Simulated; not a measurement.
## GeCl2 (model cell, started as rutile): following an unstable mode

Which phase does GeCl2 (model cell, started as rutile) fall into along its unstable mode, and how much energy does it gain?

Method: DFT r2SCAN, scalar-relativistic, plane waves, PAW.

The structure was built from a prototype and need not be the compound's stable phase.

**1. Set-up**

It takes space group P4_2/mnm (No. 136, tetragonal). Conventional cell: a = 6.321 Å, b = 6.321 Å, c = 3.945 Å, α = 90.00°, β = 90.00°, γ = 90.00°. Nearest to Ge lie 6 Cl at 2.67 Å. Nearest to Cl lie 3 Ge at 2.67 Å. Farther neighbours and most contacts between anions are not listed.

**2. Response at finite wavevector**

The cell comes from relaxations at this level that are not shown. The mesh has a single point along some directions, so zone-edge points there are not solved. Linear response on a 1×1×2 q mesh gives force constants as far as a supercell of that size would, and the tensors from the zone-centre run are typed in so that the long-range dipole term is interpolated apart.

File input.yaml:

```yaml
crystal:
  lattice:
    - [6.3207850091, 0.0, 0.0]
    - [0.0, 6.3207850091, 0.0]
    - [0.0, 0.0, 3.9452370847]
  atoms:
    - { symbol: Ge, position: [0.0, 0.0, 0.0] }
    - { symbol: Ge, position: [0.5, 0.5, 0.5] }
    - { symbol: Cl, position: [0.2986439101, 0.2986439101, 0.0] }
    - { symbol: Cl, position: [0.7013560899, 0.7013560899, 0.0] }
    - { symbol: Cl, position: [0.7986439101, 0.2013560899, 0.5] }
    - { symbol: Cl, position: [0.2013560899, 0.7986439101, 0.5] }
kpoints:
  mp_grid: { grid: [4, 4, 8] }
hamiltonian:
  xc: r2scan
scf:
  occupations: { method: fixed }
output:
  eigenvalues: true
phonons:
  method: dfpt
  qmesh: [1, 1, 2]
  temperatures: { t_max: 1000, t_step: 50 }
  qpath:
    path:
      - [[0.0, 0.0, 0.0], [0.0, 0.5, 0.0], [0.5, 0.5, 0.0], [0.0, 0.0, 0.0], [0.0, 0.0, 0.5], [0.0, 0.5, 0.5], [0.5, 0.5, 0.5], [0.0, 0.0, 0.5]]
      - [[0.0, 0.5, 0.0], [0.0, 0.5, 0.5]]
      - [[0.5, 0.5, 0.0], [0.5, 0.5, 0.5]]
    npoints: 10
  non_analytic_term:
    high_frequency_dielectric_tensor: [[5.5075, 0.0, 0.0], [0.0, 5.5075, 0.0], [0.0, 0.0, 5.1782]]
    born_effective_charges:
      - { species: Ge, tensor: [[4.0385, 0.7144, 0.0], [0.7144, 4.0385, 0.0], [0.0, 0.0, 4.1972]] }
      - { species: Ge, tensor: [[4.0385, -0.7144, 0.0], [-0.7144, 4.0385, 0.0], [0.0, 0.0, 4.1972]] }
      - { species: Cl, tensor: [[-2.0193, -1.7481, 0.0], [-1.7481, -2.0193, 0.0], [0.0, 0.0, -2.0986]] }
      - { species: Cl, tensor: [[-2.0193, -1.7481, 0.0], [-1.7481, -2.0193, 0.0], [0.0, 0.0, -2.0986]] }
      - { species: Cl, tensor: [[-2.0193, 1.7481, 0.0], [1.7481, -2.0193, 0.0], [0.0, 0.0, -2.0986]] }
      - { species: Cl, tensor: [[-2.0193, 1.7481, 0.0], [1.7481, -2.0193, 0.0], [0.0, 0.0, -2.0986]] }
    source: "zone-centre run at this cell"
```

Launch:

```sh
> dft run input.yaml --threads 8 --pin off --max-ram 14336MiB --backend cpu --events-out ev --progress --plain --runs-dir out
```

Numbers of over 12 decimals in the logs are rounded to 6 here.

Output:

```text
Warning: phonons: the dynamical matrix that this run interpolates holds no multipole term above the dipole-dipole one, and a site of this crystal is no centre of inversion, so its interpolated transverse optical and acoustic branches and sound speeds can stay off near Gamma, and the density of states and the thermodynamics with them. What a run solves at a wave vector of phonons.qpoints, Gamma apart, where the deck admits one, is free of this, and under fd what a larger phonons.supercell samples
Engine: dft, aarch64-unknown-linux-gnu
Pseudopotentials: kind: paw
Pseudopotential: Ge, paw, valence charge 14, recommended cutoff 500 eV (meta_gga), Ge.paw
Pseudopotential: Cl, paw, valence charge 7, recommended cutoff 500 eV (meta_gga), Cl.paw
Functional definition: r2SCAN
  parameter k0 = 0.174
  parameter k1 = 0.065
  parameter a1 = 4.9479
  exchange = r2scan_x(k0 = k0, k1 = k1, a1 = a1)
  correlation = r2scan_c
Crystal: 6 atoms, lattice volume = 157.621 Å³
Basis set: ecut = 500 eV, 4059 PW (Γ), exchange–correlation on 240×240×150 points (125 copies of the dense FFT grid, shifted against one another)
Bands: 34, of which v1, the nominal top of the filled ones, is band 28 counted from 1 (27 counted from 0)
Symmetry: 16 space group operations
k-points: 68 of 128 (irreducible under 1 space group operation, time reversal used)
Non-local potential: Ge, projectors of the file, l = 0: 2, l = 1: 2, l = 2: 3, l = 3: 1
Non-local potential: Cl, projectors of the file, l = 0: 2, l = 1: 2, l = 2: 2
PAW form: soft (Blöchl's): semilocal exchange-correlation on the pseudo side does not see the compensation charge
PAW frozen core: Ge, regenerated for the run's functional (the file was generated under x = pbe(κ = 0.804, μ = 0.219515), c = pbe(β = 0.066725))
PAW frozen core: Cl, regenerated for the run's functional (the file was generated under x = pbe(κ = 0.804, μ = 0.219515), c = pbe(β = 0.066725))
PAW one-centre angular grid: Ge, 590 points (default); XC on 160 Gauss nodes
PAW one-centre angular grid: Cl, 302 points (default); XC on 160 Gauss nodes
Initial density: superposition of atomic densities (neutral atoms: chi_scale 0, normalization atom), corrected by the library's trained network
Initial wavefunctions: pseudopotential atomic-orbital guess
Functional: x = r2scan, c = r2scan; τ floored in thin density (d = 2e-4 eV/Å³)
SCF iter   1: F=—  HF=-12944.699734 eV  |F-HF|=—  |Δ(HF+E_count)|=         —  Δρ=4.69e-3  dr2=1.73e-2  dr2_τ=7.53e-3  ethr=1.77e-3  ⟨swp⟩=5.0  Hψ=8247  notcnv=0  defer=263
preconditioner: auto → Resta (q_TF=auto, 2.296 Å⁻¹)  ε∞=3.9  [insulator: Δε(μ)=2.165 eV  Ē_g=10.417 eV  n_scr=38 (ndim 8)  ℏωp=17.7 eV  f_vac=0.105  ε∞_Penn≈3.9]
SCF iter   2: F=—  HF=-12944.716385 eV  |F-HF|=—  |Δ(HF+E_count)|=   1.67e-2  Δρ=2.30e-3  dr2=6.37e-3  dr2_τ=1.29e-4  ethr=3.09e-5  ⟨swp⟩=2.0  Hψ=4904  notcnv=0  defer=266
SCF iter   3: F=—  HF=-12944.716246 eV  |F-HF|=—  |Δ(HF+E_count)|=   1.40e-4  Δρ=1.01e-3  dr2=1.31e-3  dr2_τ=2.81e-5  ethr=1.14e-5  ⟨swp⟩=2.3  Hψ=2703  notcnv=0  defer=270
SCF iter   4: F=—  HF=-12944.716270 eV  |F-HF|=—  |Δ(HF+E_count)|=   2.39e-5  Δρ=1.27e-4  dr2=1.60e-5  dr2_τ=1.01e-6  ethr=2.34e-6  ⟨swp⟩=2.0  Hψ=3286  notcnv=0  defer=270
SCF iter   5: F=—  HF=-12944.716282 eV  |F-HF|=—  |Δ(HF+E_count)|=   1.30e-5  Δρ=3.16e-5  dr2=2.93e-6  dr2_τ=3.71e-7  ethr=2.86e-8  ⟨swp⟩=2.0  Hψ=3420  notcnv=0  defer=116
SCF iter   6: F=—  HF=-12944.716356 eV  |F-HF|=—  |Δ(HF+E_count)|=   7.38e-5  Δρ=8.22e-6  dr2=2.28e-7  dr2_τ=2.92e-9  ethr=5.24e-9  ⟨swp⟩=2.0  Hψ=3149  notcnv=0  defer=116
SCF iter   7: F=—  HF=-12944.716356 eV  |F-HF|=—  |Δ(HF+E_count)|=   1.53e-7  Δρ=2.39e-6  dr2=1.45e-8  dr2_τ=3.23e-10  ethr=4.08e-10  ⟨swp⟩=2.0  Hψ=4100  notcnv=0  defer=116
SCF iter   8: F=—  HF=-12944.716356 eV  |F-HF|=—  |Δ(HF+E_count)|=   1.43e-8  Δρ=4.52e-7  dr2=3.51e-10  dr2_τ=1.30e-11  ethr=2.59e-11  ⟨swp⟩=2.0  Hψ=4100  notcnv=0  defer=116
SCF iter   9: F=—  HF=-12944.716356 eV  |F-HF|=—  |Δ(HF+E_count)|=  6.15e-10  Δρ=8.68e-8  dr2=1.53e-11  dr2_τ=8.31e-13  ethr=1.00e-12  ⟨swp⟩=2.0  Hψ=4100  notcnv=0  defer=116
SCF iter  10: F=-12944.716356 eV  HF=-12944.716356 eV  |F-HF|=0.00e0  |Δ(HF+E_count)|=  1.82e-11  Δρ=1.78e-8  dr2=6.40e-13  dr2_τ=2.72e-14  ethr=1.00e-12  ⟨swp⟩=11.5  Hψ=12102  notcnv=0
SCF 1 converged in 10 iterations: F = -12944.716356 eV  dr2 = 6.40e-13
  greatest PAW one-centre occupation: 0.998 electrons in one spin orbital (limit 2), on the Ge atom at site 0 (counted from 0), in its partial waves of l = 2
DFPT response loops at Γ: preconditioner auto → Resta (q_TF=auto, 2.296 Å⁻¹)  ε∞=5.2 (no band partly filled); β = 1.00, the filter's whole step (`scf.mixing.beta` (0.50) is not read by the response loops at its default; to damp them type it under 1.00, their step now; it binds the ground state too); Broyden in place of MSR1
NSCF: frozen V_eff on 30 k-points
NSCF: frozen V_eff on 100 k-points
DFPT response loops at q = (0, 0, -0.5) (fractional): mixed as the last ones told, above
SCF converged after 10 iterations
Free energy (F): -12944.716356 eV
Harris-Foulkes:  -12944.716356 eV  (|F-HF|=0.00e0)
Internal energy: -12944.716356 eV  (E = F + TS)
E sigma→0 (E₀):  -12944.716356 eV
Fermi energy:    3.298500 eV
--- Per-component energies (eV) ---
  E_band       = -545.813616
  E_kinetic    = 855.329851
  E_local      = -6642.206700  (includes V_loc(G=0)·N_el)
  E_nonlocal   = 937.986384
  E_hartree    = 2768.162021
  E_xc         = -551.045601
  E_vxc        = -669.939449  (∫ρ·V_xc dr)
  E_paw        = -6716.527123  (= ΣΔE_a)
  E_vpaw       = -599.493011  (= ΣTr[D̂ρ^β])
  E_aug_tail   = 0.000175  (compensation charges beyond the density's cutoff)
  E_vtau       = 36.185113  (kinetic-family band-sum trace: ∫τ·v_τ [+ j·A + Jᵃ·Aᵃ] dr)
  E_ewald      = -3593.698206
  E_core_change = -2.717159  (= ΣΔE_core)
  E_smearing   = -0.000000  (= −TS)
  E_closure    = -0.000000  (closes the sum)
  Σ components = -12944.716356   (vs F -12944.716356, Δ=0.00e0)
--- Band table (eV; the first three rows and the last of 68) ---
  k-point 0: bands = [... 24 lower, 1.2201, 1.2201, 1.6245, 3.1542, 5.6757, 5.6757, 6.3360, 8.2225, ... 2 higher]
  k-point 1: bands = [... 24 lower, 1.2006, 1.2006, 1.5628, 3.2864, 6.0615, 6.0615, 6.3477, 8.2420, ... 2 higher]
  k-point 2: bands = [... 24 lower, 1.0870, 1.3776, 1.5784, 3.2985, 6.5984, 6.8032, 6.8032, 8.2779, ... 2 higher]
  k-point 67: bands = [... 24 lower, 1.0435, 1.0435, 1.7832, 1.7832, 7.4029, 7.4029, 7.6137, 7.6137, ... 2 higher]
--- Phonons (Γ-DFPT): 4 representative perturbations + reference, on 68 of 128 k-points (Σ response iterations 29) ---
  k mesh reduced under 1 symmetry operation, with k and −k counted as one. Each operation leaves every solved perturbation unchanged. A smaller set is not considered because the functional reads the kinetic-energy density
  ASR residual: 1.314e-4 → 0.000e0 eV/Å²; symmetrization residual: 2.435e-5 eV/Å²
  ASR residual per site (eV/Å²): 1.31e-4 1.31e-4 1.38e-5 1.38e-5 1.38e-5 1.38e-5
  Γ frequencies (cm⁻¹): -100.87 -100.87 -98.53 -19.14 0.00 0.00 0.00 16.50 70.51 77.90 77.90 106.97 150.37 150.37 177.68 177.68 199.12 246.93
--- Phonons (arbitrary-q DFPT): 2 irreducible q on the 1×1×2 mesh ---
  q = [0.0000, 0.0000, 0.0000] (star 1, of the zone-centre solve; hermiticity 1.33e-5, symmetrization 3.36e-8): -100.87 -100.87 -98.53 -19.14 0.00 0.00 0.00 16.50 70.51 77.90 77.90 106.97 150.37 150.37 177.68 177.68 199.12 246.93
  q = [0.0000, 0.0000, -0.5000] (star 1, 4 solved perturbations in 170 linear systems a pass and spin channel, the states on 50 of 128 k-point pairs; hermiticity 1.68e-6, symmetrization 1.70e-12): -104.71 -104.71 64.15 64.15 76.17 76.17 79.47 79.47 84.11 84.11 123.56 123.56 136.92 136.92 141.84 141.84 209.56 209.56
  sum rule: each row above includes the acoustic sum rule's correction from the zone centre's row sums; it moved no ω² by more than (0.73 cm⁻¹)²
  mesh force constants: q→R imaginary residual 0.00e0; ASR residual 1.314e-4 → 0.000e0 eV/Å²; symmetrization residual 1.998e-15 eV/Å²
  interpolated dispersion: 94 rows × 18 modes
  density of states and harmonic sums: on the 10×10×16 q-mesh, interpolated from the force constants of a 1×1×2 supercell (with the dipole–dipole term of supplied tensors)
  largest difference from the sums on the solved wave vectors: F 4.05e-1 eV, S 5.71e-4 and C_V 1.65e-4 eV/K
  zero-point energy: 0.110428 eV/cell   skipped modes (ω ≤ 0): 501, of them read as no rigid motion or as one in doubt: 498 (2.582e0 modes/cell left out, lowest -104.71 cm⁻¹)   left out of the sums: 1.44e-1 of the cell's modes: C_V's classical limit lies that fraction below 3 k_B per atom; for a crystal, a wire or a layer, F and S can be off by more, and a phonons.interpolated_qmesh denser along its periods is the remedy for the sampling
```

The job ended after 4.8 min (8 threads of Arm Neoverse N1, shared host; peak memory 3.6 GiB; 37 min of CPU time).

This step gave:

- gap on the k-mesh: 2.197 eV
- volume per atom: 26.27 Å³
- sum-rule residual before enforcement: 1.31e-4 eV/Å²
- point group: 4/mmm
- highest optical mode at the zone centre (no LO-TO term): 246.9 cm⁻¹
- lowest optical zone-centre mode: -100.9 cm⁻¹
- lowest mode on the q mesh (acoustic modes at Γ apart): -104.7 cm⁻¹
- highest frequency at a solved wavevector (no LO-TO term at Γ): 246.9 cm⁻¹

Frequencies (cm⁻¹) solved at each irreducible wavevector; negative means imaginary. Frequencies by wavevector, by row:

| q in reciprocal lattice units | star | mode 1 | mode 2 | mode 3 | mode 4 | mode 16 | mode 17 | mode 18 |
| --- | --- | --- | --- | --- | --- | --- | --- | --- |
| 0 0 0 | 1 | -100.9 | -100.9 | -98.5 | -19.1 | 177.7 | 199.1 | 246.9 |
| 0 0 -0.5 | 1 | -104.7 | -104.7 | 64.2 | 64.2 | 141.8 | 209.6 | 209.6 |

Symmetry leaves 2 wavevectors to solve. The lowest mode among them, the acoustic zeros apart, lies at q = (0, 0, -0.5) and is imaginary, 104.7i cm⁻¹, so the energy falls along it.

**3. The mode frozen in, largest atomic shift 0 Å**

The mode followed lies at Γ with frequency 100.9i cm⁻¹ and is 2-fold degenerate, one of the unstable modes though not the softest. At small amplitude the distorted cell has space group no. 38 by a symmetry search on the positions. The undistorted cell that holds it gives the zero of energy on the same k mesh.

input.yaml, the sections that differ from step 2:

```yaml
scf:
  occupations: { method: gaussian, width: 0.02 }
output:
  forces: true
  stress: true
  eigenvalues: true
# crystal, kpoints, hamiltonian: as in step 2
# phonons: removed
```

Output:

```text
[...]
Crystal: 6 atoms, lattice volume = 157.621 Å³
Basis set: ecut = 500 eV, 4059 PW (Γ), exchange–correlation on 192×192×120 points (64 copies of the dense FFT grid, shifted against one another)
Bands: 34, of which v1, the nominal top of the filled ones, is band 28 counted from 1 (27 counted from 0)
Symmetry: 16 space group operations
[...]
k-points: 30 of 128
[...]
k-point 0: bands = [... 24 lower, 1.2201, 1.2201, 1.6245, 3.1542, 5.6757, 5.6757, 6.3360, 8.2225, ... 1 higher]
  k-point 1: bands = [... 24 lower, 1.2006, 1.2006, 1.5628, 3.2864, 6.0615, 6.0615, 6.3477, 8.2420, ... 1 higher]
  k-point 2: bands = [... 24 lower, 1.0870, 1.3777, 1.5784, 3.2985, 6.5984, 6.8032, 6.8032, 8.2779, ... 1 higher]
  k-point 29: bands = [... 24 lower, 1.0435, 1.0435, 1.7833, 1.7833, 7.4029, 7.4029, 7.6137, 7.6137, ... 1 higher]
[key lines of the parts left out:]
SCF converged after 7 iterations
Free energy (F): -12944.716357 eV
Fermi energy:    4.396804 eV
P = ⅓ Tr σ = 0.0017 GPa (0.017 kbar)
```

It took 4.5 s on 8 threads; peak memory 1 GiB.

This step gave:

```
pressure                         : 0.001656 GPa
energy from the undistorted cell : 0 meV/atom
```

At this level the gap is 2.20 eV on the k-mesh of the self-consistent run, which can miss the band edges.

**4. The mode frozen in, largest atomic shift 0.14 Å**

The atoms are moved along the unstable eigenvector, the largest shift by 0.14 Å, with the cell fixed.

File input.yaml:

```yaml
crystal:
  lattice:
    - [6.3207850091, 0.0, 0.0]
    - [0.0, 6.3207850091, 0.0]
    - [0.0, 0.0, 3.9452370847]
  atoms:
    - { symbol: Ge, position: [0.0023198966, -0.0023198966, 0.0] }
    - { symbol: Ge, position: [0.5113267734, 0.4886732266, 0.5] }
    - { symbol: Cl, position: [0.3003260661, 0.2969617541, 0.0] }
    - { symbol: Cl, position: [0.7030382459, 0.6996739339, 0.0] }
    - { symbol: Cl, position: [0.7829820976, 0.2170179024, 0.5] }
    - { symbol: Cl, position: [0.1856942775, 0.8143057225, 0.5] }
kpoints:
  mp_grid: { grid: [4, 4, 8] }
hamiltonian:
  xc: r2scan
scf:
  occupations: { method: gaussian, width: 0.02 }
output:
  forces: true
  stress: true
  eigenvalues: true
  write_density: true
  write_potential: true
  elf: true
  volumetric_format: npy
```

Output:

```text
[...]
Crystal: 6 atoms, lattice volume = 157.621 Å³
Basis set: ecut = 500 eV, 4059 PW (Γ), exchange–correlation on 192×192×120 points (64 copies of the dense FFT grid, shifted against one another)
Bands: 34, of which v1, the nominal top of the filled ones, is band 28 counted from 1 (27 counted from 0)
Symmetry: 4 space group operations
[...]
k-point 0: bands = [... 24 lower, 1.1625, 1.2398, 1.5907, 3.1641, 5.6309, 5.7438, 6.3927, 8.2508, ... 2 higher]
  k-point 1: bands = [... 24 lower, 1.1398, 1.3281, 1.5356, 3.2977, 6.0032, 6.1206, 6.4328, 8.2709, ... 2 higher]
  k-point 2: bands = [... 24 lower, 1.0398, 1.3567, 1.6544, 3.3145, 6.5901, 6.8408, 6.9185, 8.3129, ... 2 higher]
  k-point 34: bands = [... 24 lower, 1.0695, 1.0772, 1.6856, 1.9241, 7.3881, 7.5837, 7.6449, 7.6586, ... 2 higher]
[key lines of the parts left out:]
SCF converged after 7 iterations
Free energy (F): -12944.740037 eV
Fermi energy:    4.421946 eV
P = ⅓ Tr σ = 0.5857 GPa (5.857 kbar)
```

Run time: 9.6 s. Hardware: 8 threads; peak memory 0.88 GiB.

Numbers from this step:

* pressure: 0.5857 GPa
* gap on the k-mesh: 2.215 eV
* energy from the undistorted cell: -3.947 meV/atom

The energy, extrapolated to zero smearing, is -3.95 meV/atom against the undistorted cell.

The run ends at a pressure of 0.59 GPa, with forces up to 0.077 eV/Å.

**5. Energy along the mode, all amplitudes (two of the runs are shown above)**

An imaginary frequency means negative curvature, so the energy should fall and then rise again as anharmonic terms take over.

This step gave:

```
depth at the lowest point sampled  : 3.947 meV/atom
largest atomic shift at that point : 0.14 Å
```

Table of energy from the parent by largest atomic shift:

| largest atomic shift (Å) | energy from the parent (meV/atom) |
| --- | --- |
| 0.000 | 0 |
| 0.040 | -0.536 |
| 0.080 | -1.91 |
| 0.140 | -3.95 |
| 0.220 | 0.266 |
| 0.320 | 39.7 |

Displacement at unit largest shift by atom:

| atom | x (Å) | y (Å) | z (Å) | size |
| --- | --- | --- | --- | --- |
| Ge1 | 0.105 | -0.105 | 0.000 | 0.148 |
| Ge2 | 0.511 | -0.511 | 0.000 | 0.723 |
| Cl3 | 0.076 | -0.076 | 0.000 | 0.107 |
| Cl4 | 0.076 | -0.076 | 0.000 | 0.107 |
| Cl5 | -0.707 | 0.707 | 0.000 | 1.000 |
| Cl6 | -0.707 | 0.707 | 0.000 | 1.000 |

The lowest of the steps tried is at 0.14 Å, 3.95 meV/atom below the parent; the bottom of the well need not coincide with a step.

(Part 1 of 3 ends here.)

[Logs are printed without paths, hosts, clocks, repeated set-up lines and the standing remarks that a program may print on its own settings, such as how far it seeks lower states.]

[Hosts, paths, dates, database ids (printed as entryN), source tags and the programs' standing remarks are cut or masked in the printed files.]
